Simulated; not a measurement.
# How much does vacancy in Ru(0001), 2x2 scatter?

How strong a scatterer is vacancy in Ru(0001), 2x2, and does relaxation matter?

Method: plane-wave DFT, PBE, PAW files; ballistic transport by layer matching (Landauer), zero bias; PAW set soft_1, in the first sound run; inputs show where later runs differ.

Report form: the programs' logs are mostly left out.

## 1. Starting point

The cell holds 63 atoms: 63 Ru. Its edges and angles: a = 5.412 Å, b = 5.412 Å, c = 34.255 Å, α = 90.0°, β = 90.0°, γ = 120.0°. It derives from Ru. Regions: lead, 40 atoms (40 Ru); scattering region, 23 atoms (23 Ru). The structure is stacked along c, and the current runs across the ab planes.

## 2. Transmission at ideal sites

The defect sits in one plane of the supercell, all atoms on ideal sites; the layers about the cell's end are the lead. The mesh across the current, 12×12, is finer than the density's, because channels open and close sharply across the zone. Energies from -0.1 to 0.1 eV in steps of 0.05 eV are too few for the program's thermal sum, so it prints no conductance; for a metal the transmission near the Fermi level serves, at a fraction of the cost.

input.yaml

```yaml
crystal:
  lattice:
    - [5.4116, 0.0, 0.0]
    - [-2.7058, 4.6865830751, 0.0]
    - [0.0, 0.0, 34.2552]
  atoms:
    - { symbol: Ru, position: [0.1666666667, 0.3333333333, 0.03125] }
    - { symbol: Ru, position: [0.1666666667, 0.8333333333, 0.03125] }
    - { symbol: Ru, position: [0.6666666667, 0.3333333333, 0.03125] }
    - { symbol: Ru, position: [0.6666666667, 0.8333333333, 0.03125] }
    - { symbol: Ru, position: [0.3333333333, 0.1666666667, 0.09375] }
    - { symbol: Ru, position: [0.3333333333, 0.6666666667, 0.09375] }
    - { symbol: Ru, position: [0.8333333333, 0.1666666667, 0.09375] }
    - { symbol: Ru, position: [0.8333333333, 0.6666666667, 0.09375] }
[... 51 atom lines left out ...]
    - { symbol: Ru, position: [0.3333333333, 0.1666666667, 0.96875] }
    - { symbol: Ru, position: [0.3333333333, 0.6666666667, 0.96875] }
    - { symbol: Ru, position: [0.8333333333, 0.1666666667, 0.96875] }
    - { symbol: Ru, position: [0.8333333333, 0.6666666667, 0.96875] }
kpoints:
  mp_grid: { grid: [5, 5, 1] }
hamiltonian:
  xc: pbe
  pseudopotentials: { kind: paw, paw: { folder: soft_1 } }
scf:
  occupations: { method: fermi_dirac, width: 0.1 }
output:
  transmission: { leads: [[0, 8]], kmesh: [12, 12], e_range: [-0.1, 0.1], de: 0.05 }
  write_potential: true
  write_density: true
  volumetric_format: npy
  elf: true
```

On the command line:

```
$ dft run input.yaml --threads 4 --pin off --max-ram 15360MiB --backend cpu --events-out ev --progress --plain --runs-dir out
```

Elapsed: 7 min, on 4 threads of Arm Neoverse V1, shared host; peak memory 8 GiB.

Numbers from this step:

* free energy: -370357.6806 eV
* energy at zero smearing: -370356.6364 eV
* Fermi energy: 22.91 eV
* cell area: 25.36 Å²
* transmission per spin nearest the Fermi level: 3.328
* open channels per spin nearest the Fermi level: 5.931
* step of the lead's potential: 2.9 meV

Per spin. Transmission, zone mean against energy, zero at the Fermi level:

| energy (eV) | transmission, zone mean |
| --- | --- |
| -0.1000 | 3.47 |
| -0.0500 | 3.53 |
| 0.0000 | 3.33 |
| 0.0500 | 3.24 |
| 0.1000 | 3.09 |

Per spin. Open channels, zone mean, lead against energy, zero at the Fermi level:

| energy (eV) | open channels, zone mean, lead |
| --- | --- |
| -0.1000 | 5.64 |
| -0.0500 | 6.01 |
| 0.0000 | 5.93 |
| 0.0500 | 5.64 |
| 0.1000 | 5.22 |

Transmission over k1 and k2. At 0.0000 eV from the Fermi level.

Values, 12 rows by 12 columns:
```
3.38 3.72 2.48 2.26 2.26 2.48 3.72 3.38 3.28 2.11 2.11 3.28
2.33 2.48 2.96 2.89 2.88 2.89 2.96 2.48 2.33 2.11 1.80 2.11
2.11 2.26 2.89 3.63 3.23 3.23 3.63 2.89 2.26 2.11 2.11 2.11
2.33 2.26 2.88 3.23 4.22 6.99 4.22 3.23 2.88 2.26 2.33 3.28
3.38 2.48 2.89 3.23 6.99 8.86 8.86 6.99 3.23 2.89 2.48 3.38
3.59 3.72 2.96 3.63 4.22 8.86 8.90 8.86 4.22 3.63 2.96 3.72
3.38 3.38 2.48 2.89 3.23 6.99 8.86 8.86 6.99 3.23 2.89 2.48
2.33 3.28 2.33 2.26 2.88 3.23 4.22 6.99 4.22 3.23 2.88 2.26
2.11 2.11 2.11 2.11 2.26 2.89 3.63 3.23 3.23 3.63 2.89 2.26
2.33 2.11 1.80 2.11 2.33 2.48 2.96 2.89 2.88 2.89 2.96 2.48
3.38 3.28 2.11 2.11 3.28 3.38 3.72 2.48 2.26 2.26 2.48 3.72
3.59 3.38 2.33 2.11 2.33 3.38 3.59 3.38 2.33 2.11 2.33 3.38
```
Columns: k1 (b1) from -0.5 to 0.417; rows upwards: k2 (b2) from -0.5 to 0.417.

Open channels over k1 and k2. At 0.0000 eV from the Fermi level.

Ten even steps from '0' (3.0) to '9' (12.0):
```
342112434224
122222221212
012444421022
112448442114
322489984223
342449994424
332248998422
141124484421
022012444421
121212222222
342243421124
331013331013
```
Columns: k1 (b1) from -0.5 to 0.417; rows upwards: k2 (b2) from -0.5 to 0.417.

Valence density in the ca plane at fractional y = 0.167, with atoms of Ru within 0.2 Å of it. It is the smooth field of the valence electrons, not physical close to the nuclei.

Ten even steps from '0' (0 e/Å³) to '9' (11 e/Å³), each cell a mean:
```
00000013310000000023200000000133200000000133
00000048830000000169720000000279510000000488
00000049840000000169720000000379510000001499
00000024410000000024310000000134200000000244
00100000000001000000000001000000000001000000
01100000000001100000000011100000000011000000
01100000000001000000000001000000000011000000
00000013310000000023210000000133200000000133
00000048830000000169720000000279510000000488
00000049840000000169720000000379610000001499
00000024410000000024310000000134200000000244
00100000000001000000000000000000000001000000
01100000000001100000000000000000000011000000
01100000000001000000000000000000000011000000
```
Columns run along c (16.0 Å, from fractional 0.27 to 0.73 of the cell), rows up along a (5.4 Å). Atoms in or near the plane, at fractional coordinates: Ru at (0.34, 0.33), Ru at (0.34, 0.83), Ru at (0.47, 0.33), Ru at (0.47, 0.83), Ru at (0.59, 0.33), Ru at (0.59, 0.83), Ru at (0.72, 0.33), Ru at (0.72, 0.83).

Electrostatic potential energy in the ca plane at fractional y = 0.167, with atoms of Ru within 0.2 Å of it. With pseudopotentials it is smooth inside the atoms' cores, unlike the true potential.

Ten even steps from '0' (-71 eV) to '9' (26 eV), each cell a mean:
```
99899863468998999853479999999743589998998633
99999720037999999610158999998400269999997300
99999720037999999610048999998400169999997200
99999852368999999742379999999632489999998533
87789987889987789987899987899987899877899877
86679999999976689999999876789999999866799999
87789998899987789988899977899988899877899988
99899863468998999853479998999743589998998633
99999720037999999610158999998400269999997300
99999720037999999610048999998400169999997200
99999852368999999742379999999732489999998533
87789987889987789987899999999987899877899877
86679999999976689999999999999999999866799999
87789998899987789988899999999988899877899988
```
Columns run along c (16.0 Å, from fractional 0.27 to 0.73 of the cell; values clipped at the 3rd and 97th percentile), rows up along a (5.4 Å). Atoms in or near the plane, at fractional coordinates: Ru at (0.34, 0.33), Ru at (0.34, 0.83), Ru at (0.47, 0.33), Ru at (0.47, 0.83), Ru at (0.59, 0.33), Ru at (0.59, 0.83), Ru at (0.72, 0.33), Ru at (0.72, 0.83).

ELF in the ca plane at fractional y = 0.167, with atoms of Ru within 0.2 Å of it. It is the smooth field of the valence electrons, not physical close to the nuclei.

Values, 8 rows by 16 columns, each cell a mean:
```
0.27 0.28 0.49 0.42 0.28 0.27 0.42 0.50 0.22 0.23 0.32 0.54 0.30 0.26 0.30 0.54
0.29 0.29 0.53 0.46 0.29 0.29 0.46 0.53 0.30 0.28 0.39 0.57 0.33 0.28 0.32 0.57
0.31 0.28 0.33 0.31 0.29 0.29 0.31 0.34 0.28 0.32 0.28 0.36 0.28 0.32 0.27 0.36
0.35 0.28 0.28 0.28 0.31 0.31 0.27 0.28 0.27 0.35 0.27 0.28 0.26 0.37 0.26 0.29
0.27 0.28 0.49 0.42 0.28 0.28 0.43 0.50 0.29 0.28 0.36 0.54 0.31 0.26 0.30 0.54
0.29 0.29 0.53 0.46 0.29 0.28 0.46 0.54 0.26 0.26 0.37 0.57 0.32 0.28 0.32 0.57
0.31 0.28 0.33 0.31 0.29 0.30 0.30 0.34 0.17 0.16 0.23 0.36 0.27 0.33 0.27 0.36
0.35 0.28 0.28 0.28 0.31 0.31 0.28 0.28 0.16 0.13 0.22 0.29 0.26 0.37 0.26 0.29
```
Columns run along c (16.0 Å, from fractional 0.27 to 0.73 of the cell), rows up along a (5.4 Å). Atoms in or near the plane, at fractional coordinates: Ru at (0.34, 0.33), Ru at (0.34, 0.83), Ru at (0.47, 0.33), Ru at (0.47, 0.83), Ru at (0.59, 0.33), Ru at (0.59, 0.83), Ru at (0.72, 0.33), Ru at (0.72, 0.83).

Over the solved energies the transmission per spin lies between 3.09 and 3.53, out of 5.69 channels of the lead on average (up to 6.01).

## 3. Resistance at ideal sites

This step: plane-wave DFT, PBE, PAW files; ballistic transport by layer matching (Landauer), zero bias; area resistance of the defect plane and resistivity an atomic per cent; PAW set soft_1.

Numbers from this step:

```yaml
area_resistance: 0.4139 fΩ m²
t_over_the_leads_mean_channel_count: 0.5744
resistivity_per_at_scaled_from_this_dense_plane_with_the_factor_3_over_4_for_isotropic_scattering: 5.800 µΩ cm
```

Averaged over the energies near the Fermi level, 57.4 % of the channels pass, which makes 0.414 fΩ m².

By hand, with T and the leads' channels N averaged over the energies near the Fermi level: RA = A (h/2e²)(1/T − 1/N) = 25.36×10⁻²⁰ m² × 12 906 Ω × (1/3.366 − 1/5.861) = 0.414 fΩ m². Per atomic per cent: RA × A / V_atom × 0.01 × 3/4 = 5.80 µΩ cm, with the host's V_atom = 13.57 Å³.

## 4. Relaxing the neighbours

The neighbours of the defect are let go while the lead's layers stay on their sites, since a lead must repeat to 0.01 Å.

This step: plane-wave DFT, PBE, PAW files; relaxation with the lead's layers held; PAW set soft_1.

input.yaml, as its differences from that of step 2:

```diff
@@ -76,7 +76,6 @@
   occupations: { method: fermi_dirac, width: 0.1 }
-output:
-  transmission: { leads: [[0, 8]], kmesh: [12, 12], e_range: [-0.1, 0.1], de: 0.05 }
-  write_potential: true
-  write_density: true
-  volumetric_format: npy
-  elf: true
+relax:
+  f_tol: 0.03
+  max_steps: 40
+  constraints:
+    - { sites: [0, 1, 2, 3, 4, 5, 6, 7, 8, 9, 10, 11, 12, 13, 14, 15, 16, 17, 18, 19, 43, 44, 45, 46, 47, 48, 49, 50, 51, 52, 53, 54, 55, 56, 57, 58, 59, 60, 61, 62] }
```

Run time: 8.8 min. Hardware: 4 threads; peak memory 8.2 GiB; 35 min of CPU time.

Step by step:

| step | energy less that of the first step (eV) | largest force component (eV/Å) |
| --- | --- | --- |
| 1 | 0.0000 | 0.5358 |
| 2 | -0.0977 | 0.1930 |
| 3 | -0.1090 | 0.0598 |
| 4 | -0.1094 | 0.0120 |

The atoms that moved most (Å):

| atom | dx | dy | dz | length |
| --- | --- | --- | --- | --- |
| Ru31 | 0.036 | 0.021 | 0.037 | 0.056 |
| Ru29 | -0.036 | 0.021 | 0.037 | 0.056 |
| Ru30 | 0.000 | -0.042 | 0.037 | 0.056 |
| Ru38 | 0.036 | 0.021 | -0.022 | 0.047 |
| Ru36 | -0.036 | 0.021 | -0.022 | 0.047 |
| Ru37 | 0.000 | -0.042 | -0.022 | 0.047 |
| Ru32 | 0.000 | 0.000 | 0.045 | 0.045 |
| Ru24 | 0.000 | 0.000 | 0.041 | 0.041 |

This step gave:

```
free energy             : -370357.7902 eV
energy at zero smearing : -370356.7360 eV
```

The largest force component on a free atom ends at 0.012 eV/Å, under the tolerance of 0.03, after 4 steps.

## 5. Transmission after relaxation, relaxed yes

The transmission is solved again on the relaxed atoms.

This step: plane-wave DFT, PBE, PAW files; ballistic transport by layer matching (Landauer), zero bias; PAW set soft_1.

input.yaml

```yaml
crystal:
  lattice:
    - [5.4116, 0.0, 0.0]
    - [-2.7058, 4.6865830751, 0.0]
    - [0.0, 0.0, 34.2552]
  atoms:
    - { symbol: Ru, position: [0.1666666667, 0.3333333333, 0.03125] }
    - { symbol: Ru, position: [0.1666666667, 0.8333333333, 0.03125] }
    - { symbol: Ru, position: [0.6666666667, 0.3333333333, 0.03125] }
    - { symbol: Ru, position: [0.6666666667, 0.8333333333, 0.03125] }
    - { symbol: Ru, position: [0.3333333333, 0.1666666667, 0.09375] }
    - { symbol: Ru, position: [0.3333333333, 0.6666666667, 0.09375] }
    - { symbol: Ru, position: [0.8333333333, 0.1666666667, 0.09375] }
    - { symbol: Ru, position: [0.8333333333, 0.6666666667, 0.09375] }
[... 51 atom lines left out ...]
    - { symbol: Ru, position: [0.3333333333, 0.1666666667, 0.96875] }
    - { symbol: Ru, position: [0.3333333333, 0.6666666667, 0.96875] }
    - { symbol: Ru, position: [0.8333333333, 0.1666666667, 0.96875] }
    - { symbol: Ru, position: [0.8333333333, 0.6666666667, 0.96875] }
kpoints:
  mp_grid: { grid: [5, 5, 1] }
hamiltonian:
  xc: pbe
  pseudopotentials: { kind: paw, paw: { folder: soft_1 } }
scf:
  occupations: { method: fermi_dirac, width: 0.1 }
output:
  transmission:
    leads: [[0, 8]]
    kmesh: [10, 10]
    e_range: [-0.05, 0.05]
    de: 0.05
  write_potential: true
  write_density: true
  volumetric_format: npy
```

Wall time 5.5 min (4 threads); peak memory 8 GiB.

This step gave:

```yaml
free_energy: -370357.7899 eV
energy_at_zero_smearing: -370356.7358 eV
transmission_per_spin_nearest_the_fermi_level: 3.206
open_channels_per_spin_nearest_the_fermi_level: 5.28
step_of_the_lead_s_potential: 2.8 meV
```

Per spin. Table of transmission, zone mean by energy, zero at the Fermi level:

| energy (eV) | transmission, zone mean |
| --- | --- |
| -0.0500 | 3.16 |
| 0.0000 | 3.21 |
| 0.0500 | 3.44 |

Transmission over k1 and k2. At 0.0000 eV from the Fermi level.

Ten even steps from '_' (0.42) to '@' (8.84):
```
..----------..::__::
::--::----::--::____
::----==**==----::::
..----**@@@@**----..
----::==@@@@@@==::--
....----**@@@@**----
::::::----==**==----
::____::--::----::--
..::__::..----------
--..::::..--..::::..
```
Columns: k1 (b1) from -0.5 to 0.4; rows upwards: k2 (b2) from -0.5 to 0.4.

Over the solved energies the transmission per spin lies between 3.16 and 3.44, out of 5.5 channels of the lead on average (up to 6.06).

## 6. Resistance after relaxation

This step: plane-wave DFT, PBE, PAW files; ballistic transport by layer matching (Landauer), zero bias; area resistance of the defect plane and resistivity an atomic per cent; PAW set soft_1.

Numbers from this step:

```
area resistance                                                                                 : 0.4064 fΩ m²
T over the leads' mean channel count                                                            : 0.5942
resistivity per at.% scaled from this dense plane, with the factor 3/4 for isotropic scattering : 5.695 µΩ cm
```

Averaged over the energies near the Fermi level, 59.4 % of the channels pass, which makes 0.406 fΩ m², against 0.414 on ideal sites.

## 7. What came out

```yaml
share_of_channels_that_pass_rigid: 0.574
area_resistance_rigid: 0.414 fΩ m²
resistivity_per_at_from_the_area_resistance_times_3_over_4_rigid: 5.80 µΩ cm
share_of_channels_that_pass_relaxed: 0.594
area_resistance_relaxed: 0.406 fΩ m²
resistivity_per_at_from_the_area_resistance_times_3_over_4_relaxed: 5.69 µΩ cm
```

What this shows: The plane of defects adds 0.41 fΩ m². Scaled to one atomic per cent that is 7.6 µΩ cm as it stands and 5.7 with the factor 3/4 for isotropic scattering on a spherical Fermi surface; with the reflection in place of the resistance taken as linear in the density it would be 3.4. These are rough estimates of the dilute value, not bounds. One vacancy in each 2x2 cell reflects 41 % of the lead's channels. The relaxed cell differs by -1.8 % in resistance; between the two runs the lead's own channel count goes from 5.86 to 5.5, so sampling may have a part in it. The defects form a dense periodic sheet that scatters coherently, unlike a dilute random alloy. T and N are means over the solved energies nearest the Fermi level.

[Logs are printed without paths, hosts, clocks, repeated set-up lines and the standing remarks that a program may print on its own settings, such as how far it seeks lower states.]

[Hosts, paths, dates, database ids (printed as entryN), source tags and the programs' standing remarks are cut or masked in the printed files.]
